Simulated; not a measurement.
# Which site? P in place of N in random wurtzite alloy of AlN and GaN (72 atoms)

Aim: make P in place of N at several sites of random wurtzite alloy of AlN and GaN (72 atoms), relax each, and compare their energies.

Program: an electronic-structure code. Level of theory: Kohn-Sham DFT, PBE, PAW (set soft_1), plane waves. Results are calculated unless marked as measured.

## Step 1: Starting point

The cell holds 72 atoms: 32 Ga, 36 N and 4 Al. Its edges and angles: a = 9.541 Å, b = 9.541 Å, c = 10.325 Å, α = 90.0°, β = 90.0°, γ = 120.0°. It derives from AlN (wurtzite) and GaN, repeated 3×3×2. Wurtzite AlN, 3 x 3 x 2 conventional cells, 32 of 36 Al sites given to Ga at random (x = 0.889), lattice by Vegard's rule (a = 3.18 Å, c = 5.162 Å); not relaxed, displaced by a Gaussian of 0.02 Å.

Structure file:

```xyz
72
Lattice="9.5412 0.0000 0.0000 -4.7706 8.2629 0.0000 0.0000 0.0000 10.3248" Properties=species:S:1:pos:R:3 pbc="T T T"
Ga    0.0066    0.0173    0.0107
N    -0.0149    1.8597    0.6357
Ga   -0.0002    1.8357    2.5621
N     9.5031    0.0129    3.2013
Ga    0.0061    0.0131    5.1535
N    -0.0258    1.8544    5.7983
Al   -0.0129    1.8505    7.7155
N     0.0060    0.0386    8.3658
Ga    7.9304    2.7792    0.0045
N    -1.6346    4.5637    0.6337
Ga   -1.6084    4.5829    2.5659
N     7.9339    2.7644    3.2205
Ga   -1.5945    2.7906    5.1264
N    -1.5944    4.5841    5.8056
Al   -1.6147    4.5624    7.7429
N     7.9389    2.7677    8.3681
Ga    6.3335    5.4948   10.2979
N    -3.1768    7.3342    0.6144
Ga   -3.1995    7.3484    2.6198
N     6.3403    5.4916    3.2063
Ga    6.3170    5.4861    5.1886
N    -3.1761    7.3431    5.8164
Ga   -3.1540    7.3548    7.7342
N    -3.1814    5.5386    8.3463
Al    3.2121    0.0086    0.0056
N     3.2035    1.8403    0.6258
Ga    3.1787    1.8758    2.5626
N    -1.6098    8.2533    3.2315
Ga   -1.5780    8.2471    5.1833
N     3.1978    1.8127    5.7750
Ga    3.1895    1.8345    7.7338
N     3.1655    0.0002    8.3962
Ga    1.6259    2.7482   10.3187
N     1.5894    4.6127    0.6457
Ga    1.6009    4.5640    2.5719
N     1.5839    2.7830    3.2429
Ga    1.6091    2.7729    5.1844
N     1.6095    4.6448    5.7907
Ga    1.6300    4.6234    7.7627
N     1.6008    2.7738    8.3445
Ga   -0.0346    5.5065   10.3131
N    -0.0010    7.3442    0.6817
Ga   -0.0135    7.3224    2.5819
N    -0.0141    5.5074    3.2077
Al   -0.0045    5.4996    5.1651
N    -0.0305    7.3395    5.8098
Ga    0.0065    7.3673    7.7315
N     0.0200    5.5334    8.3675
Ga    6.3799    0.0281    0.0183
N     6.3744    1.8603    0.5996
Ga    6.3748    1.8379    2.5643
N     1.6146    8.2477    3.2319
Ga    6.3542    0.0311    5.1891
N     6.3201    1.8658    5.8205
Ga    6.4126    1.8226    7.7793
N     6.3617    0.0288    8.3773
Ga    4.7632    2.7519   10.3070
N     4.7608    4.5918    0.6554
Ga    4.7529    4.5735    2.5724
N     4.7838    2.7483    3.2000
Ga    4.7585    2.7486    5.1301
N     4.7745    4.6121    5.8026
Ga    4.7528    4.5849    7.7320
N     4.7610    2.7397    8.3902
Ga    3.1705    5.5072    0.0161
N     3.1833    7.4042    0.6294
Ga    3.1782    7.3249    2.5753
N     3.1992    5.5002    3.2108
Ga    3.2085    5.4615    5.1915
N     3.2059    7.3382    5.7561
Ga    3.1712    7.3511    7.7308
N     3.1618    5.5006    8.3759
```

Limits known from the start: Sampling is at Γ alone, for a cell whose shortest periodic width is 8 Å.

## Step 2: Single point at the start

A single point comes first, to see the forces before anything moves.

File input.yaml:

```yaml
crystal:
  lattice:
    - [9.5412, 0.0, 0.0]
    - [-4.7706, 8.26292, 0.0]
    - [0.0, 0.0, 10.3248]
  atoms:
    - { symbol: Ga, position: [0.00174, 0.00209, 0.00104] }
    - { symbol: "N", position: [0.11097, 0.22507, 0.06157] }
    - { symbol: Ga, position: [0.11106, 0.22216, 0.24815] }
    - { symbol: "N", position: [0.99679, 0.00156, 0.31006] }
    - { symbol: Ga, position: [0.00143, 0.00159, 0.49914] }
    - { symbol: "N", position: [0.10951, 0.22443, 0.56159] }
    - { symbol: Al, position: [0.11062, 0.22395, 0.74728] }
    - { symbol: "N", position: [0.00296, 0.00467, 0.81026] }
    - { symbol: Ga, position: [0.99935, 0.33635, 0.00044] }
    - { symbol: "N", position: [0.10484, 0.55231, 0.06138] }
    - { symbol: Ga, position: [0.10875, 0.55464, 0.24852] }
    - { symbol: "N", position: [0.99882, 0.33455, 0.31192] }
    - { symbol: Ga, position: [0.00174, 0.33772, 0.49651] }
    - { symbol: "N", position: [0.11028, 0.55478, 0.5623] }
    - { symbol: Al, position: [0.10684, 0.55215, 0.74993] }
    - { symbol: "N", position: [0.99954, 0.33495, 0.81049] }
    - { symbol: Ga, position: [0.9963, 0.66499, 0.99739] }
    - { symbol: "N", position: [0.11084, 0.8876, 0.05951] }
    - { symbol: Ga, position: [0.10932, 0.88932, 0.25374] }
    - { symbol: "N", position: [0.99682, 0.66461, 0.31054] }
    - { symbol: Ga, position: [0.99405, 0.66394, 0.50254] }
    - { symbol: "N", position: [0.11146, 0.88868, 0.56334] }
    - { symbol: Ga, position: [0.11448, 0.8901, 0.74909] }
    - { symbol: "N", position: [0.00171, 0.67029, 0.80837] }
    - { symbol: Al, position: [0.33718, 0.00104, 0.00054] }
    - { symbol: "N", position: [0.44711, 0.22272, 0.06061] }
    - { symbol: Ga, position: [0.44666, 0.22701, 0.2482] }
    - { symbol: "N", position: [0.33069, 0.99883, 0.31298] }
    - { symbol: Ga, position: [0.33365, 0.99808, 0.50202] }
    - { symbol: "N", position: [0.44485, 0.21938, 0.55933] }
    - { symbol: Ga, position: [0.44529, 0.22201, 0.74905] }
    - { symbol: "N", position: [0.33178, 2.0e-05, 0.81321] }
    - { symbol: Ga, position: [0.3367, 0.33259, 0.99941] }
    - { symbol: "N", position: [0.4457, 0.55824, 0.06254] }
    - { symbol: Ga, position: [0.44396, 0.55235, 0.2491] }
    - { symbol: "N", position: [0.33441, 0.3368, 0.31409] }
    - { symbol: Ga, position: [0.33644, 0.33558, 0.50213] }
    - { symbol: "N", position: [0.44975, 0.56212, 0.56085] }
    - { symbol: Ga, position: [0.45061, 0.55954, 0.75185] }
    - { symbol: "N", position: [0.33562, 0.33569, 0.8082] }
    - { symbol: Ga, position: [0.32958, 0.66641, 0.99887] }
    - { symbol: "N", position: [0.4443, 0.88882, 0.06603] }
    - { symbol: Ga, position: [0.44168, 0.88618, 0.25007] }
    - { symbol: "N", position: [0.33178, 0.66652, 0.31068] }
    - { symbol: Al, position: [0.33231, 0.66557, 0.50026] }
    - { symbol: "N", position: [0.44092, 0.88824, 0.5627] }
    - { symbol: Ga, position: [0.44649, 0.89161, 0.74883] }
    - { symbol: "N", position: [0.33693, 0.66967, 0.81043] }
    - { symbol: Ga, position: [0.67037, 0.0034, 0.00177] }
    - { symbol: "N", position: [0.78066, 0.22514, 0.05807] }
    - { symbol: Ga, position: [0.77935, 0.22243, 0.24836] }
    - { symbol: "N", position: [0.6683, 0.99816, 0.31302] }
    - { symbol: Ga, position: [0.66785, 0.00376, 0.50259] }
    - { symbol: "N", position: [0.7753, 0.2258, 0.56374] }
    - { symbol: Ga, position: [0.78239, 0.22058, 0.75346] }
    - { symbol: "N", position: [0.6685, 0.00348, 0.81138] }
    - { symbol: Ga, position: [0.66574, 0.33304, 0.99828] }
    - { symbol: "N", position: [0.77683, 0.55571, 0.06348] }
    - { symbol: Ga, position: [0.77489, 0.5535, 0.24915] }
    - { symbol: "N", position: [0.66769, 0.33261, 0.30993] }
    - { symbol: Ga, position: [0.66505, 0.33264, 0.49687] }
    - { symbol: "N", position: [0.77949, 0.55817, 0.56201] }
    - { symbol: Ga, position: [0.77557, 0.55488, 0.74888] }
    - { symbol: "N", position: [0.66478, 0.33157, 0.81263] }
    - { symbol: Ga, position: [0.66554, 0.66649, 0.00156] }
    - { symbol: "N", position: [0.78168, 0.89608, 0.06096] }
    - { symbol: Ga, position: [0.77634, 0.88648, 0.24943] }
    - { symbol: "N", position: [0.66813, 0.66565, 0.31098] }
    - { symbol: Ga, position: [0.66676, 0.66096, 0.50282] }
    - { symbol: "N", position: [0.78005, 0.88809, 0.5575] }
    - { symbol: Ga, position: [0.77719, 0.88965, 0.74876] }
    - { symbol: "N", position: [0.66423, 0.6657, 0.81124] }
kpoints:
  mp_grid: { grid: [1, 1, 1] }
hamiltonian:
  xc: pbe
  pseudopotentials: { kind: paw, paw: { folder: soft_1 } }
scf:
  occupations: { method: fixed }
output:
  forces: true
```

On the command line:

```console
dft run input.yaml --threads 4 --pin off --max-ram 8192MiB --backend cpu --events-out ev --progress --plain --runs-dir out
```

Numbers of over 12 decimals in the logs are rounded to 6 here.

The program printed:

```text
[...]
Pseudopotentials: kind: paw
Pseudopotential: Ga, paw, valence charge 13, recommended cutoff 420 eV (normal), soft_1/Ga.paw
Pseudopotential: N, paw, valence charge 5, recommended cutoff 420 eV (normal), soft_1/N.paw
Pseudopotential: Al, paw, valence charge 3, recommended cutoff 420 eV (normal), soft_1/Al.paw
[...]
Crystal: 72 atoms, lattice volume = 813.988 Å³
Basis set: ecut = 420 eV, 15863 PW (Γ), exchange–correlation on 128×128×144 points (8 copies of the dense FFT grid, shifted against one another)
Bands: 376, of which v1, the nominal top of the filled ones, is band 304 counted from 1 (303 counted from 0)
Symmetry: 1 space group operations
Space group: P1 (ITA 1), of the structure as read, at distance tolerance 9.3e-5 Å
k-points: 1
[...]
Initial density: superposition of atomic densities (chi_scale 0.1, normalization cell, long waves kept (reshape's long-wave potential 0.21 eV rms))
Initial wavefunctions: pseudopotential atomic-orbital guess
[...]
SCF iter   1: F=—  HF=-137093.419490 eV  |F-HF|=—  |Δ(HF+E_count)|=         —  Δρ=1.19e-1  dr2=1.05e2  ethr=3.10e-3  ⟨swp⟩=4.0  Hψ=964  notcnv=0  defer=68
preconditioner: auto → Resta (q_TF=auto, 2.599 Å⁻¹)  ε∞=4.7  [insulator: Δε(μ)=2.973 eV  Ē_g=16.776 eV  n_scr=236 (ndim 8)  ℏωp=32.1 eV  f_vac=0.000  ε∞_Penn≈4.7]
[...]
SCF iter  10: F=—  HF=-137063.815865 eV  |F-HF|=—  |Δ(HF+E_count)|=   1.57e-6  Δρ=1.25e-5  dr2=1.17e-6  ethr=6.07e-10  ⟨swp⟩=2.0  Hψ=612  notcnv=0  defer=68
SCF iter  11: F=-137063.815864 eV  HF=-137063.815864 eV  |F-HF|=6.93e-9  |Δ(HF+E_count)|=   9.73e-8  Δρ=3.26e-6  dr2=8.38e-8  ethr=1.64e-11  ⟨swp⟩=3.0  Hψ=1295  notcnv=0
SCF 1 converged in 11 iterations: F = -137063.815864 eV  dr2 = 8.38e-8
[...]
SCF converged after 11 iterations
Free energy (F): -137063.815864 eV
Harris-Foulkes:  -137063.815864 eV  (|F-HF|=6.93e-9)
Internal energy: -137063.815864 eV  (E = F + TS)
E sigma→0 (E₀):  -137063.815864 eV
Fermi energy:    9.542518 eV
--- Per-component energies (eV) ---
[...]
Σ components = -137063.815864   (vs F -137063.815864, Δ=0.00e0)
--- Forces (eV/Å), atoms counted from 1 ---
  atom   1  Ga     0.26700968    -0.02968601    -0.42053862
  atom   2  N      0.44639295     0.14977443    -0.19963240
  atom   3  Ga    -0.09330829     0.22306890     0.38508243
  atom   4  N      0.55368830    -0.00065144     0.17693672
[...]
atom  72  N      0.84368319     0.60021717     0.37091743
  max |Σ_I F_I| component: 1.09e-4 eV/Å
```

The job ended after 11 s (4 threads of Arm Neoverse V2, shared host; peak memory 1.2 GiB; 31 s of CPU time).

In the SCF lines HF is the Harris–Foulkes energy and dr2 the Hartree energy of the density residual, in eV; the loop may stop once dr2 is under the threshold and the program's other checks hold. Hψ counts applications of the Hamiltonian.

The r.m.s. force at the start is 0.47 eV/Å.

## Step 3: Relaxation

The atoms are relaxed in the fixed cell, aiming at the force tolerance of the input.

File input.yaml:

```yaml
crystal:
  lattice:
    - [9.5412, 0.0, 0.0]
    - [-4.7706, 8.26292, 0.0]
    - [0.0, 0.0, 10.3248]
  atoms:
    [... the 72 atom lines of step 2 ...]
kpoints:
  mp_grid: { grid: [1, 1, 1] }
hamiltonian:
  xc: pbe
  pseudopotentials: { kind: paw, paw: { folder: soft_1 } }
scf:
  occupations: { method: fixed }
output:
  forces: true
relax:
  f_tol: 0.05
  max_steps: 120
```

The program printed:

```text
[...]
Crystal: 72 atoms, lattice volume = 813.988 Å³
Basis set: ecut = 420 eV, 15863 PW (Γ), exchange–correlation on 128×128×144 points (8 copies of the dense FFT grid, shifted against one another)
Bands: 376, of which v1, the nominal top of the filled ones, is band 304 counted from 1 (303 counted from 0)
Symmetry: 1 space group operations
[...]
k-points: 1
[...]
SCF iter   1: F=—  HF=-137093.419490 eV  |F-HF|=—  |Δ(HF+E_count)|=         —  Δρ=1.19e-1  dr2=1.05e2  ethr=3.10e-3  ⟨swp⟩=4.0  Hψ=964  notcnv=0  defer=68
[...]
SCF iter   8: F=—  HF=-137063.815806 eV  |F-HF|=—  |Δ(HF+E_count)|=   2.49e-4  Δρ=7.41e-5  dr2=4.92e-5  ethr=1.18e-7  ⟨swp⟩=2.0  Hψ=612  notcnv=0  defer=70
SCF iter   9: F=-137063.815862 eV  HF=-137063.815863 eV  |F-HF|=5.83e-7  |Δ(HF+E_count)|=   5.71e-5  Δρ=2.10e-5  dr2=3.69e-6  ethr=8.09e-9  ⟨swp⟩=3.0  Hψ=988  notcnv=0
SCF 1 converged in 9 iterations: F = -137063.815862 eV  dr2 = 3.69e-6
[...]
relax step   1: F+E_penalty+E_count = -137063.81586235 eV  Δ(F+E_penalty+E_count) = +0.000e0 eV  max|allowed force component| = 1.296e0 eV/Å  Δτ_max = 0.0000 Å  (9 SCF iters, dr2 threshold 6.25e-5 eV, accepted)
[...]
relax step   2: F+E_penalty+E_count = -137064.65844354 eV  Δ(F+E_penalty+E_count) = -8.426e-1 eV  max|allowed force component| = 7.319e-1 eV/Å  Δτ_max = 0.0511 Å  (6 SCF iters, dr2 threshold 1.00e-4 eV, accepted)
[...]
relax step   3: F+E_penalty+E_count = -137064.92755585 eV  Δ(F+E_penalty+E_count) = -2.691e-1 eV  max|allowed force component| = 3.828e-2 eV/Å  Δτ_max = 0.0364 Å  (6 SCF iters, dr2 threshold 3.35e-5 eV, accepted)
[...]
relax step   4: F+E_penalty+E_count = -137064.92755725 eV  Δ(F+E_penalty+E_count) = -1.399e-6 eV  max|allowed force component| = 3.833e-2 eV/Å  Δτ_max = 0.0000 Å  (4 SCF iters, accepted)
SCF converged after 4 iterations
Free energy (F): -137064.927557 eV
[...]
Internal energy: -137064.927557 eV  (E = F + TS)
E sigma→0 (E₀):  -137064.927557 eV
Fermi energy:    9.502806 eV
[...]
Σ components = -137064.927557   (vs F -137064.927557, Δ=0.00e0)
--- Forces (eV/Å), atoms counted from 1 ---
  atom   1  Ga     0.00682002     0.01306435     0.00611762
  atom   2  N     -0.01441338    -0.01546586     0.00771757
  atom   3  Ga    -0.00935860     0.00857871    -0.01042187
  atom   4  N     -0.00397406    -0.01531214     0.01489047
[...]
atom  72  N      0.01419378     0.00088064     0.00594340
  max |Σ_I F_I| component: 1.39e-4 eV/Å
--- Relaxed structure (4 steps of the walk, 4 accepted, 0 SCFs on fresh bases) ---
  F+E_penalty+E_count = -137064.92755725 eV   max|allowed force component| = 3.833e-2 eV/Å
  atoms:
    - { symbol: Ga, position: [0.000961182, 0.000891817, -0.00135856] }
    - { symbol: N, position: [0.111144, 0.223175, 0.061064] }
    - { symbol: Ga, position: [0.111175, 0.223075, 0.249902] }
    - { symbol: N, position: [1.000645, 0.000865856, 0.311582] }
[...]
- { symbol: N, position: [0.666042, 0.666894, 0.810667] }
```

It took 22 s on 4 threads; peak memory 1.2 GiB; 83 s of CPU time.

The relaxation converged after 4 steps, 1.11 eV below its start, with a largest force component of 0.038 eV/Å.

## Step 4: Single point at the relaxed geometry

One more single point at the end of the walk gives the fuller output and checks the residual forces.

File input.yaml:

```yaml
crystal:
  lattice:
    - [9.5412, 0.0, 0.0]
    - [-4.7706, 8.26292, 0.0]
    - [0.0, 0.0, 10.3248]
  atoms:
    - { symbol: Ga, position: [0.00096, 0.00089, 0.99864] }
    - { symbol: "N", position: [0.11114, 0.22317, 0.06106] }
    - { symbol: Ga, position: [0.11118, 0.22308, 0.2499] }
    - { symbol: "N", position: [0.00064, 0.00087, 0.31158] }
    - { symbol: Ga, position: [0.00093, 0.00165, 0.50097] }
    - { symbol: "N", position: [0.1114, 0.22284, 0.56741] }
    [... 60 atom lines left out ...]
    - { symbol: Ga, position: [0.77821, 0.88964, 0.24982] }
    - { symbol: "N", position: [0.6667, 0.66722, 0.3108] }
    - { symbol: Ga, position: [0.66588, 0.6671, 0.49963] }
    - { symbol: "N", position: [0.77789, 0.88953, 0.56103] }
    - { symbol: Ga, position: [0.77869, 0.89019, 0.74961] }
    - { symbol: "N", position: [0.66604, 0.66689, 0.81067] }
kpoints:
  mp_grid: { grid: [1, 1, 1] }
hamiltonian:
  xc: pbe
  pseudopotentials: { kind: paw, paw: { folder: soft_1 } }
scf:
  occupations: { method: fixed }
output:
  forces: true
  stress: true
  populations: intrinsic
  dos:
    method: { smearing: { sigma: 0.08 } }
    de: 0.1
    projected: { site_lists: { Al: [Al], Ga: [Ga], "N": ["N"] } }
  eigenvalues: true
  write_density: true
  write_potential: true
  volumetric_format: npy
  elf: true
```

The program printed:

```text
[...]
Crystal: 72 atoms, lattice volume = 813.988 Å³
Basis set: ecut = 420 eV, 15863 PW (Γ), exchange–correlation on 128×128×144 points (8 copies of the dense FFT grid, shifted against one another)
Bands: 376, of which v1, the nominal top of the filled ones, is band 304 counted from 1 (303 counted from 0)
Symmetry: 1 space group operations
[...]
k-points: 1
[...]
SCF iter   1: F=—  HF=-137094.405479 eV  |F-HF|=—  |Δ(HF+E_count)|=         —  Δρ=1.19e-1  dr2=1.05e2  ethr=3.10e-3  ⟨swp⟩=4.0  Hψ=1055  notcnv=0  defer=68
[...]
SCF iter  11: F=-137064.927552 eV  HF=-137064.927552 eV  |F-HF|=2.72e-8  |Δ(HF+E_count)|=   2.75e-7  Δρ=2.21e-6  dr2=3.22e-8  ethr=1.64e-11  ⟨swp⟩=14.0  Hψ=2972  notcnv=0
SCF 1 converged in 11 iterations: F = -137064.927552 eV  dr2 = 3.22e-8
[...]
SCF converged after 11 iterations
Free energy (F): -137064.927552 eV
[...]
Internal energy: -137064.927552 eV  (E = F + TS)
E sigma→0 (E₀):  -137064.927552 eV
Fermi energy:    9.502802 eV
[...]
--- Forces (eV/Å), atoms counted from 1 ---
  atom   1  Ga     0.00677780     0.01320789     0.00621002
  atom   2  N     -0.01417822    -0.01447601     0.00790226
  atom   3  Ga    -0.00967364     0.00778919    -0.01074259
  atom   4  N     -0.00305119    -0.01554236     0.01545284
  atom   5  Ga     0.00729685     0.00864254     0.00139098
  atom   6  N     -0.00983605    -0.02101883    -0.00956848
  atom   7  Al    -0.00706014     0.00961803     0.02315921
  atom   8  N     -0.00050440     0.01331233    -0.01094736
  atom   9  Ga     0.00759395    -0.00559924    -0.02024060
  atom  10  N     -0.01246340     0.00249025     0.01924015
  atom  11  Ga    -0.00146858    -0.01511550    -0.01280118
  atom  12  N      0.00373742     0.00366158     0.00686674
  atom  13  Ga     0.00429140    -0.00892222     0.01027523
  atom  14  N      0.00205577     0.00967373    -0.02184075
[...]
atom  71  Ga    -0.00350268     0.01022763     0.00220857
  atom  72  N      0.01456851     0.00139554     0.00576010
  max |Σ_I F_I| component: 5.21e-5 eV/Å
--- Stress (GPa, compression-positive) ---
        5.864247      -0.000896       0.005837
       -0.000895       5.872778      -0.007056
        0.005837      -0.007056       4.603763
  P = ⅓ Tr σ = 5.4469 GPa (54.469 kbar)
--- Band table (eV) ---
[...]
--- intrinsic populations: 72 sites ---
  site symbol       q [e]
     0     Ga     12.1952
     1      N      5.8123
     2     Ga     12.1920
[...]
71      N      5.8069
  spilling = -0.000000 (of n_electrons = 608.000000)
```

Elapsed: 13 s, on 4 threads; peak memory 1.2 GiB.

The run gave:

- free energy: -137064.9276 eV
- free energy per atom: -1903.6795 eV/atom
- SCF cycles: 11
- pressure: 5.447 GPa
- r.m.s. force component: 0.0104 eV/Å
- longest force: 0.04445 eV/Å
- Fermi energy: 9.503 eV
- gap (highest filled to lowest empty level): 2.115 eV

(Continued in part 2 of 2.)

[Logs are printed without paths, hosts, clocks, repeated set-up lines and the standing remarks that a program may print on its own settings, such as how far it seeks lower states.]

[Hosts, paths, dates, database ids (printed as entryN), source tags and the programs' standing remarks are cut or masked in the printed files.]
